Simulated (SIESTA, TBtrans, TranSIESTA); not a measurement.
# two Mo(100) faces with their outer planes 2.6 Å apart: electron transport, first of a series, part 2 of 2

Aim: the trend of the conductance over a series that starts from two Mo(100) faces with their outer planes 2.6 Å apart. The current runs along the third cell vector; the first and last atoms are layers of the leads.

SIESTA 5.4.2, TranSIESTA 5.4.2 and TBtrans 5.4.2; PBE, numerical atomic orbitals (SZP), PseudoDojo norm-conserving files converted to PSML; Green functions with half-infinite leads (the session's first sound run).

So far, conductance (G₀): step 4 (transmission at zero bias, case gap 2.6 Å) 0.573; step 6 (another cell, case gap 3.1 Å) 0.405; step 8 (another cell, case gap 3.6 Å) 0.316; step 10 (another cell, case gap 4.1 Å) 0.251. Also open channels of the lead: 1.69 in steps 4, 6, 8 and 10.

### Step 12. Transmission at zero bias, case gap 4.6 Å

This step: PBE, numerical atomic orbitals (SZP), PseudoDojo norm-conserving files converted to PSML; open system by non-equilibrium Green functions (TBtrans 5.4.2).

Input file TBT.fdf:

```
TS.Voltage 0 eV
%block TBT.k
  16 0 0 0.0
  0 16 0 0.0
  0 0 1 0.0
%endblock TBT.k
%block TBT.Contour.line
  from -1.02 eV to 1.02 eV
  delta 0.04 eV
  method mid-rule
%endblock TBT.Contour.line
TBT.T.Bulk true
TBT.DOS.Gf true
TBT.T.Eig 0
TBT.Elecs.Eta 0.0001 eV
%include DEV.fdf
```

Launch:

```console
$ OMP_NUM_THREADS=1 mpirun -n 4 tbtrans TBT.fdf > s4.tbt0.out
```

The job ended after 38 s (4 MPI ranks of Intel Xeon at 2.70GHz, shared host; peak memory 0.22 GiB).

One spin. Table of transmission by energy, zero at the Fermi level:

energy (eV), transmission and a bar from the least value:
```
   -1.000      0.046 
   -0.920      0.060 #
   -0.880      0.077 ###
   -0.800      0.171 ############
   -0.720      0.136 #########
   -0.640      0.129 ########
   -0.600      0.142 #########
   -0.520      0.125 ########
   -0.440      0.153 ###########
   -0.360      0.197 ###############
   -0.320      0.204 ################
   -0.240      0.168 ############
   -0.160      0.197 ###############
   -0.120      0.189 ##############
   -0.040      0.178 #############
    0.000      0.221 #################
    0.040      0.220 #################
    0.120      0.191 ##############
    0.160      0.173 #############
    0.240      0.185 ##############
    0.280      0.202 ###############
    0.320      0.172 ############
    0.360      0.204 ################
    0.440      0.255 #####################
    0.520      0.283 #######################
    0.600      0.272 ######################
    0.640      0.331 ############################
    0.720      0.271 ######################
    0.800      0.281 #######################
    0.880      0.317 ###########################
    0.920      0.349 ##############################
    1.000      0.333 ############################
```

The conductance is 0.203 G0, 0.35 times that of the case gap 2.6 Å. Per area that is a resistance of 0.00635 Ω µm², or 5.58 fΩ m² once the contact resistance of the lead's 1.695 channels (thermal mean) is taken off.

### Step 13. Self-consistent junction, 0 V, case gap 5.2 Å

This step: PBE, numerical atomic orbitals (SZP), PseudoDojo norm-conserving files converted to PSML; open system by non-equilibrium Green functions (TranSIESTA 5.4.2).

Changed here: gap 5.2 Å.

Input file DEV.fdf:

```
SystemLabel DEV
NumberOfAtoms 12
NumberOfSpecies 1
%block ChemicalSpeciesLabel
  1 42 Mo
%endblock ChemicalSpeciesLabel
LatticeConstant 1.0 Ang
%block LatticeVectors
  3.160000 0.000000 0.000000
  0.000000 3.160000 0.000000
  0.000000 0.000000 22.580000
%endblock LatticeVectors
AtomicCoordinatesFormat Ang
%block AtomicCoordinatesAndAtomicSpecies
  0.000000 0.000000 0.790000 1
  1.580000 1.580000 2.370000 1
  0.000000 0.000000 3.950000 1
  1.580000 1.580000 5.530000 1
  0.000000 0.000000 7.110000 1
  1.580000 1.580000 8.690000 1
  0.000000 0.000000 13.890000 1
  1.580000 1.580000 15.470000 1
  0.000000 0.000000 17.050000 1
  1.580000 1.580000 18.630000 1
  0.000000 0.000000 20.210000 1
  1.580000 1.580000 21.790000 1
%endblock AtomicCoordinatesAndAtomicSpecies
XC.Functional GGA
XC.Authors PBE
PAO.BasisSize SZP
PAO.EnergyShift 0.01 Ry
PAO.SplitNorm 0.15
Mesh.Cutoff 300 Ry
ElectronicTemperature 300 K
Spin non-polarized
MaxSCFIterations 200
SCF.MustConverge true
SCF.DM.Tolerance 0.002
SCF.H.Tolerance 0.03 eV
TS.SCF.DM.Tolerance 0.0001
TS.SCF.H.Tolerance 2.205e-04 Ry
SCF.Mixer.Method Pulay
SCF.Mixer.Weight 0.05
SCF.Mixer.History 10
WriteMullikenPop 1
%block kgrid.MonkhorstPack
  8 0 0 0.0
  0 8 0 0.0
  0 0 2 0.0
%endblock kgrid.MonkhorstPack
%block TS.Elecs
  Left
  Right
%endblock TS.Elecs
%block TS.Elec.Left
  HS ELEC.TSHS
  DM-init bulk
  chemical-potential Left
  semi-inf-direction -A3
  electrode-position 1
  bulk true
  Eta 0.0001 eV
  Out-of-core true
  tbt.Out-of-core false
%endblock TS.Elec.Left
%block TS.Elec.Right
  HS ELEC.TSHS
  DM-init bulk
  chemical-potential Right
  semi-inf-direction +A3
  electrode-position end -1
  bulk true
  Eta 0.0001 eV
  Out-of-core true
  tbt.Out-of-core false
%endblock TS.Elec.Right
%block TS.ChemPots
  Left
  Right
%endblock TS.ChemPots
%block TS.ChemPot.Left
  mu V/2
  contour.eq
    begin
      C-Left
      T-Left
    end
%endblock TS.ChemPot.Left
%block TS.Contour.C-Left
  part circle
  from -80.0 eV + V/2 to -10 kT + V/2
  points 40
  method g-legendre
%endblock TS.Contour.C-Left
%block TS.Contour.T-Left
  part tail
  from prev to inf
  points 10
  method g-fermi
%endblock TS.Contour.T-Left
%block TS.ChemPot.Right
  mu -V/2
  contour.eq
    begin
      C-Right
      T-Right
    end
%endblock TS.ChemPot.Right
%block TS.Contour.C-Right
  part circle
  from -80.0 eV - V/2 to -10 kT - V/2
  points 40
  method g-legendre
%endblock TS.Contour.C-Right
%block TS.Contour.T-Right
  part tail
  from prev to inf
  points 10
  method g-fermi
%endblock TS.Contour.T-Right
TS.Elecs.Neglect.Principal true
TS.Contours.Eq.Pole 2.5 eV
%block TS.Contours.nEq
  neq
%endblock TS.Contours.nEq
%block TS.Contour.nEq.neq
  part line
  from -|V|/2 - 5 kT to |V|/2 + 5 kT
  delta 0.02 eV
  method mid-rule
%endblock TS.Contour.nEq.neq
Diag.ParallelOverK true
SaveElectrostaticPotential true
DM.UseSaveDM true
SolutionMethod transiesta
TS.Voltage 0 eV
TS.SCF.dQ.Converge false
TS.Contours.nEq.Eta 0.005 eV
```

Launch:

```console
$ OMP_NUM_THREADS=1 mpirun -n 4 siesta DEV.fdf > s5.scf0.out
```

Elapsed: 84 s, on 4 MPI ranks; peak memory 0.88 GiB.

The open region is not held to a fixed charge; it ends 0.0016 electron over neutrality, which is small.

### Step 14. T(E) at 0 V, case gap 5.2 Å

This step: PBE, numerical atomic orbitals (SZP), PseudoDojo norm-conserving files converted to PSML; open system by non-equilibrium Green functions (TBtrans 5.4.2).

TBT.fdf is that of step 12.

Launch:

```console
$ OMP_NUM_THREADS=1 mpirun -n 4 tbtrans TBT.fdf > s5.tbt0.out
```

Run time: 37 s. Hardware: 4 MPI ranks; peak memory 0.2 GiB.

One spin. Table of transmission by energy, zero at the Fermi level:

energy (eV), transmission and a bar:
```
   -1.000      0.013 
   -0.920      0.016 
   -0.880      0.023 #
   -0.800      0.060 ####
   -0.720      0.097 ######
   -0.640      0.092 ######
   -0.600      0.099 #######
   -0.520      0.100 #######
   -0.440      0.113 ########
   -0.360      0.125 ########
   -0.320      0.107 #######
   -0.240      0.121 ########
   -0.160      0.143 ##########
   -0.120      0.155 ###########
   -0.040      0.149 ##########
    0.000      0.150 ##########
    0.040      0.152 ###########
    0.120      0.172 ############
    0.160      0.166 ############
    0.240      0.175 ############
    0.280      0.198 ##############
    0.320      0.175 ############
    0.360      0.184 #############
    0.440      0.205 ###############
    0.520      0.241 #################
    0.600      0.266 ###################
    0.640      0.290 #####################
    0.720      0.267 ###################
    0.800      0.282 ####################
    0.880      0.324 ########################
    0.920      0.354 ##########################
    0.960      0.409 ##############################
    1.000      0.390 #############################
```

The conductance is 0.151 G0, 0.26 times that of the case gap 2.6 Å. Per area that is a resistance of 0.00854 Ω µm², or 7.78 fΩ m² once the contact resistance of the lead's 1.695 channels (thermal mean) is taken off.

### Step 15. Side by side

The runs compared:

| case | conductance (G₀) |
| --- | --- |
| gap 2.6 Å | 0.5735 |
| gap 3.1 Å | 0.4047 |
| gap 3.6 Å | 0.3164 |
| gap 4.1 Å | 0.2511 |
| gap 4.6 Å | 0.2031 |
| gap 5.2 Å | 0.1509 |

The runs together. Transmission against energy, zero at the Fermi level:

| energy (eV) | gap 2.6 Å | gap 3.1 Å | gap 3.6 Å | gap 4.1 Å | gap 4.6 Å | gap 5.2 Å |
| --- | --- | --- | --- | --- | --- | --- |
| -1.000 | 0.618 | 0.345 | 0.210 | 0.117 | 0.0465 | 0.0129 |
| -0.840 | 0.627 | 0.337 | 0.254 | 0.183 | 0.124 | 0.0648 |
| -0.800 | 0.643 | 0.389 | 0.249 | 0.190 | 0.171 | 0.0601 |
| -0.720 | 0.581 | 0.419 | 0.243 | 0.170 | 0.136 | 0.0971 |
| -0.640 | 0.616 | 0.469 | 0.265 | 0.172 | 0.129 | 0.0917 |
| -0.560 | 0.613 | 0.420 | 0.242 | 0.173 | 0.148 | 0.0951 |
| -0.440 | 0.652 | 0.457 | 0.309 | 0.256 | 0.153 | 0.113 |
| -0.280 | 0.580 | 0.372 | 0.279 | 0.219 | 0.183 | 0.112 |
| -0.160 | 0.540 | 0.357 | 0.283 | 0.239 | 0.197 | 0.143 |
| 0.000 | 0.577 | 0.409 | 0.326 | 0.262 | 0.221 | 0.150 |
| 0.160 | 0.565 | 0.424 | 0.312 | 0.221 | 0.173 | 0.166 |
| 0.280 | 0.546 | 0.366 | 0.287 | 0.245 | 0.202 | 0.198 |
| 0.440 | 0.593 | 0.415 | 0.349 | 0.301 | 0.255 | 0.205 |
| 0.560 | 0.551 | 0.429 | 0.398 | 0.313 | 0.284 | 0.255 |
| 0.720 | 0.566 | 0.413 | 0.343 | 0.304 | 0.271 | 0.267 |
| 0.840 | 0.632 | 0.406 | 0.321 | 0.311 | 0.281 | 0.273 |
| 0.880 | 0.648 | 0.417 | 0.340 | 0.321 | 0.317 | 0.324 |
| 1.000 | 0.616 | 0.460 | 0.383 | 0.356 | 0.333 | 0.390 |

### Step 16. The series

This step: conductance over a series of junctions (SIESTA post-processed).

The members are gathered to read the trend.

Conductance against gap:

| gap (Å) | conductance (G0 = 2e²/h, a cell) |
| --- | --- |
| 2.60 | 0.573 |
| 3.10 | 0.405 |
| 3.60 | 0.316 |
| 4.10 | 0.251 |
| 4.60 | 0.203 |
| 5.20 | 0.151 |

### Step 17. Outcome

| Property | Result |
| --- | --- |
| conductance, gap 2.6 Å | 0.573 G₀ |
| conductance, gap 5.2 Å | 0.151 G₀ |

**Reading.** The conductance goes from 0.573 to 0.151 G0 as the gap goes from 2.6 to 5.2 Å, falling at every step. At the widest gap some transverse wave vectors still pass with T up to 1.00, so this is not plain tunnelling and no barrier height is read from it. In the case gap 2.6 Å the junction passes 34 % of what the lead's channels allow. The geometry stands as built, unrelaxed; at zero bias the first case bears forces up to 1.5 eV/Å on atoms away from the electrode layers. In the case gap 4.6 Å T(E) doesn't run one way near the Fermi level; it lies from 0.17 to 0.22 within 0.08 eV. The transverse mesh and the energy step were not refined, so the conductance is not shown to be converged. TranSIESTA warns that the electrodes have fewer than the 20 k-points along the current that it recommends. Of the session's 22 records, 8 are not shown: repeated electrode runs and relaxations, cycles of the same form as earlier ones, some side tests of settings, or summaries that rest on unsound runs.

[Logs are printed without paths, hosts, clocks, repeated set-up lines and the standing remarks that a program may print on its own settings, such as how far it seeks lower states.]

[Hosts, paths, dates, database ids (printed as entryN), source tags and the programs' standing remarks are cut or masked in the printed files.]
